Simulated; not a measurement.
# Changed inputs in constrained RPA: TiO2 (1T sheet), part 2 of 2

Aim: hold the target of a cRPA run on TiO2 (1T sheet) and move one thing at a time.

Constrained RPA on PBEsol, plane waves, PAW.

So far. Step 4 (Changed: accuracy low): On the Ti t2g shell, screening brings the on-site interaction from 15.7 eV down to U = 4.40 eV. Step 5 (Changed: smooth pair densities): On the Ti t2g shell, screening brings the on-site interaction from 15.7 eV down to U = 4.46 eV.

### Step 6. Changed: a wide Fermi-Dirac smearing

input.yaml reads:

```yaml
crystal:
  lattice:
    - [0.0, 2.09137625, 2.09137625]
    - [2.09137625, -2.09137625, 0.0]
    - [16.48760825, 16.48760825, -16.48760825]
  atoms:
    - { symbol: Ti, position: [0.0, 0.0, 0.3217853089] }
    - { symbol: O, position: [0.3333333333, 0.6666666667, 0.3554250051] }
    - { symbol: O, position: [0.6666666667, 0.3333333333, 0.2881456128] }
  periodic: [true, true, false]
kpoints:
  mp_grid: { grid: [9, 9, 1] }
hamiltonian:
  xc: pbesol
scf:
  occupations: { method: fermi_dirac, width: 0.5 }
  n_extra_bands: 19
  max_iter: 150
  lower_state_search: "off"
output:
  crpa:
    kmesh: [6, 6, 1]
    target_bands: [c1, c3]
    projections: [{ species: Ti, l: d, shell: 3, orbitals: [dxz, dyz, dxy] }]
```

Command:

```console
$ dft run input.yaml --threads 8 --pin off --max-ram 14745MiB --backend cpu --events-out ev --progress --plain --runs-dir out
```

Numbers of over 12 decimals in the logs are rounded to 6 here.

Output:

```text
scf.n_extra_bands = 19 over 12 filled bands (N_el = 24.0): the run solves 31 bands
Engine: dft, aarch64-unknown-linux-gnu
Pseudopotentials: kind: paw
Pseudopotential: Ti, paw, valence charge 12, recommended cutoff 420 eV (normal), Ti.paw
Pseudopotential: O, paw, valence charge 6, recommended cutoff 420 eV (normal), O.paw
Functional definition: PBEsol
  exchange = pbesol_x
  correlation = pbesol_c
[...]
k-point 11: bands = [... 8 lower, -11.1670, -9.8190, -9.8190, -9.4228, -5.1927, -4.1030, -4.1030, -1.6385, ... 15 higher]
  the weakly bound empty levels are not read free of the cell's end (no_gap_told)
Error: cRPA refused: cRPA: band v3 at k-index 0 must be full below output.crpa.target_bands = [c1, c3] or empty above, but its occupation deviates by 1.35e-2 of a full band (tolerance 1e-3). Include the band in the window or, for the tail of a fermi_dirac temperature, lower scf.occupations.width or leave the width out
[key lines of the parts left out:]
SCF converged after 8 iterations
Free energy (F): -3599.492513 eV
Fermi energy:    -6.902450 eV
```

The job ended after 1.8 s (8 threads of Arm Neoverse V2, shared host; peak memory 0.57 GiB).

The self-consistent loop converged; the step after it was not made. The program's words: cRPA refused: cRPA: band v3 at k-index 0 must be full below output.crpa.target_bands = [c1, c3] or empty above, but its occupation deviates by 1.35e-2 of a full band (tolerance 1e-3). Include the band in the window or, for the tail of a fermi_dirac temperature, lower scf.occupations.width or leave the width out

The fault put into this input: a wide Fermi-Dirac smearing.

### Step 7. Changed: potentials

This step: constrained RPA on PBEsol, plane waves, norm-conserving pseudopotentials.

Edit input.yaml of step 6 so:

```diff
@@ -14,4 +14,5 @@
   xc: pbesol
+  pseudopotentials: { kind: nc }
 scf:
-  occupations: { method: fermi_dirac, width: 0.5 }
+  occupations: { method: gaussian, width: 0.08 }
   n_extra_bands: 19
```

Output:

```text
[...]
Crystal: 3 atoms, lattice volume = 216.343 Å³
Basis set: ecut = 1142.878222 eV, 18955 PW (Γ)
Bands: 31, of which v1, the nominal top of the filled ones, is band 12 counted from 1 (11 counted from 0)
Symmetry: 12 space group operations
[...]
k-points: 12 of 81
[...]
° read free of the cell's end (the report's vacuum.weakly_bound_levels)
[...]
χ-basis size per q: N_G = 763..798
[...]
Site 0, 3D, 3 of 5 d orbitals (Wannier functions 1, 2, 3; wannier90's mr 2, 3, 5):
      screened: U = 4.4744 eV, U' = 3.6307 eV, J = 0.4122 eV
      screened, to within: U = 9.4e-3 eV, U' = 9.4e-3 eV, J = 7.2e-4 eV
      bare: V = 15.6973 eV, V' = 14.5381 eV, J = 0.5510 eV
[...]
[key lines of the parts left out:]
SCF converged after 10 iterations
Free energy (F): -2515.356628 eV
Fermi energy:    -6.996359 eV
```

Elapsed: 86 s, on 8 threads; peak memory 5.3 GiB; 11 min of CPU time.

This step gave:

```
U                                                 : 4.474 eV
U prime (inter-orbital)                           : 3.631 eV
J                                                 : 0.4122 eV
bare V                                            : 15.70 eV
bare J                                            : 0.5510 eV
stated bound on U                                 : 0.009333 eV
U over bare V                                     : 0.2850
electrons in the window                           : 0
head of the constrained inverse dielectric matrix : 0.6718
least eigenvalue of the projection's overlap      : 0.6285
target functions                                  : 3
bands in the sums                                 : 30
width of the target bands                         : 1.801 eV
weight of the projected orbitals in the window    : 0.8338
```

On the Ti t2g shell, screening brings the on-site interaction from 15.7 eV down to U = 4.47 eV.

### Step 8. Changed: r2SCAN

This step: constrained RPA on r2SCAN, plane waves, PAW.

Edit input.yaml of step 7 so:

```diff
@@ -13,4 +13,3 @@
 hamiltonian:
-  xc: pbesol
-  pseudopotentials: { kind: nc }
+  xc: r2scan
 scf:
```

Output:

```text
[...]
Crystal: 3 atoms, lattice volume = 216.343 Å³
Basis set: ecut = 500 eV, 5589 PW (Γ), exchange–correlation on 96×96×864 points (64 copies of the dense FFT grid, shifted against one another)
Bands: 31, of which v1, the nominal top of the filled ones, is band 12 counted from 1 (11 counted from 0)
Symmetry: 12 space group operations
[...]
k-points: 12 of 81
[...]
° read free of the cell's end (the report's vacuum.weakly_bound_levels)
[...]
χ-basis size per q: N_G = 763..798
[...]
Site 0, 3D, 3 of 5 d orbitals (Wannier functions 1, 2, 3; wannier90's mr 2, 3, 5):
      screened: U = 4.8938 eV, U' = 4.0010 eV, J = 0.4370 eV
      screened, to within: U = 1.1e-2 eV, U' = 1.1e-2 eV, J = 6.1e-4 eV
      bare: V = 16.1305 eV, V' = 14.9319 eV, J = 0.5748 eV
[...]
[key lines of the parts left out:]
SCF converged after 9 iterations
Free energy (F): -3645.782217 eV
Fermi energy:    -7.151831 eV
```

The job ended after 43 s (8 threads; peak memory 2.5 GiB; 5.1 min of CPU time).

Numbers from this step:

- U: 4.894 eV
- U prime (inter-orbital): 4.001 eV
- J: 0.4370 eV
- bare V: 16.13 eV
- bare J: 0.5748 eV
- stated bound on U: 0.01017 eV
- U over bare V: 0.3034
- electrons in the window: 0
- head of the constrained inverse dielectric matrix: 0.6954
- least eigenvalue of the projection's overlap: 0.6454
- target functions: 3
- bands in the sums: 30
- width of the target bands: 1.807 eV
- weight of the projected orbitals in the window: 0.8435

On the Ti t2g shell, screening brings the on-site interaction from 16.1 eV down to U = 4.89 eV.

### Step 9. Side by side

Times are wall times on 8 threads of Arm Neoverse V2, shared host, good to a factor of about two.

```tsv
run	bare V (eV)	U (eV)	J (eV)	bound on U (eV)	width (eV)	time
target window	15.71	4.450	0.412	0.0101	1.80	24 s
9×9×1 mesh	15.69	4.454	0.412	0.0101	1.80	62 s
accuracy low	15.71	4.404	0.409	0.1321	1.80	15 s
smooth pair densities	15.71	4.463	0.421	0.0114	1.80	21 s
potentials	15.70	4.474	0.412	0.0093	1.80	86 s
r2SCAN	16.13	4.894	0.437	0.0102	1.81	43 s
```

### Step 10. Summary of results

```yaml
target_window: U 4.45 eV, J 0.41 eV
9x9x1_mesh: U 4.45 eV, J 0.41 eV
accuracy_low: U 4.40 eV, J 0.41 eV
smooth_pair_densities: U 4.46 eV, J 0.42 eV
potentials: U 4.47 eV, J 0.41 eV
r2scan: U 4.89 eV, J 0.44 eV
```

9×9×1 mesh moves U by +0.004 eV (within the solver's bounds, for the mean over orbitals) at 2.6 times the time. Accuracy low moves U by −0.05 eV (within the solver's bounds, for the mean over orbitals). Smooth pair densities moves U by +0.01 eV (within the solver's bounds, for the mean over orbitals). Potentials moves U by +0.02 eV at 3.6 times the time. r2SCAN moves U by +0.44 eV. The printed bound covers the solver alone, not the mesh. The parent state is non-magnetic and the interaction static (zero frequency); U depends on the window and the orbitals, so it belongs to this model alone.

[Paths, hosts, dates, memory and timing lines, banners, echoed tables and standing remarks are left out of the program output.]

[Logs are printed without paths, hosts, clocks, repeated set-up lines and the standing remarks that a program may print on its own settings, such as how far it seeks lower states.]

[Runs of the session that timed out or met a known fault of the program may be left out.]

[Hosts, paths, dates, database ids (printed as entryN), source tags and the programs' standing remarks are cut or masked in the printed files.]
